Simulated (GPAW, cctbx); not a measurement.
## By hand: from a DFT structure factor to an extinction distance in ZnO

ZnO, P6_3mc (no. 186), a = 3.2856 Å, b = 3.2856 Å, c = 5.2859 Å, α = 90.00°, β = 90.00°, γ = 120.00°.

| atom | mult. | x | y | z |
| --- | --- | --- | --- | --- |
| Zn1 | 2 | 1/3 | 2/3 | 0.9985 |
| O1 | 2 | 1/3 | 2/3 | 0.3785 |

The structure was built from the wurtzite structure type, with a starting volume within about 10 % of a database entry's, and then relaxed; it need not be the stable form.

A DFT run (GPAW, PBE, 550 eV, 7×7×4 k-points (along the axes of the calculation cell), Fermi–Dirac width 0.05 eV) gives the static X-ray structure factor of 100 as 31.422 e for the conventional cell; superposed free atoms give 31.122 e. **Problem.** Find the Fourier component V of the crystal potential and the two-beam extinction distance at 300 kV in both cases.

## Step 1: Geometry

The cell volume is Ω = 49.42 Å³ and d(100) = 2.8454 Å, so g = 1/d = 0.3514 Å⁻¹.

## Step 2: The nuclei

Electrons feel nuclei as well as electrons, so the nuclear charges are summed with the same phases.

Phase sums Σ exp(2πi h·x), turned so that the total is real and positive: Zn +1.000, O +1.000. Then F_Z = 30 × (+1.000) + 8 × (+1.000) = 38.00 e. The electron term has the same sign for this reflection.

## Step 3: Mott–Bethe

Poisson's equation, term by term, gives V = (e/4πε₀)(F_Z − F)/(πΩg²), with e/4πε₀ = 14.3996 V Å.

The prefactor is 14.3996 × 2.8454²/(π × 49.42) = 0.75094 V per electron. Free atoms: (38.00 − 31.122) × 0.75094 = 5.165 V. Crystal: (38.00 − 31.422) × 0.75094 = 4.940 V. F changes by +0.96 % and V by -4.4 %: the same 0.30 e is measured against F_Z − F = 6.9 e in place of F = 31.1 e.

## Step 4: Extinction distance

In the two-beam case ξ = 1/(λU) with U = 2γm₀eV/h², that is ξ = 150.41 V Å²/(γλV).

At 300 kV, λ = 0.01969 Å and γ = 1.5871. Free atoms: ξ = 932 Å. Crystal: ξ = 975 Å. The thickness fringes go as sin²(πt/ξ), so the two patterns slip by a quarter of a period when t|1/ξ₁ − 1/ξ₀| = 1/4, at t ≈ 534 nm. Thermal motion, absorption and many-beam coupling, left out here, change a real pattern.

## Step 5: Answer

V(100) is 4.94 V against 5.16 V, and ξ is 975 against 932 Å. Limits: static atoms, two beams.

Wall times of the underlying runs (ZnO), on shared hosts:

| program | run | level | atoms | k-mesh | cutoff | hardware | wall time |
| --- | --- | --- | --- | --- | --- | --- | --- |
| GPAW | relaxation | PBE | 4 | 5×5×3 | 900 eV | 4 MPI ranks of Arm Neoverse V2 | 32 s |
| GPAW | SCF and density | PBE | 4 | 7×7×4 | 550 eV | 4 MPI ranks of Arm Neoverse V2 | 8.6 s |
| cctbx | structure factors | – | – | – | – | 1 thread of Arm Neoverse V2 | 0.24 s |

Each time is that of one step. Some steps read the files of earlier runs, which need not all be listed here.
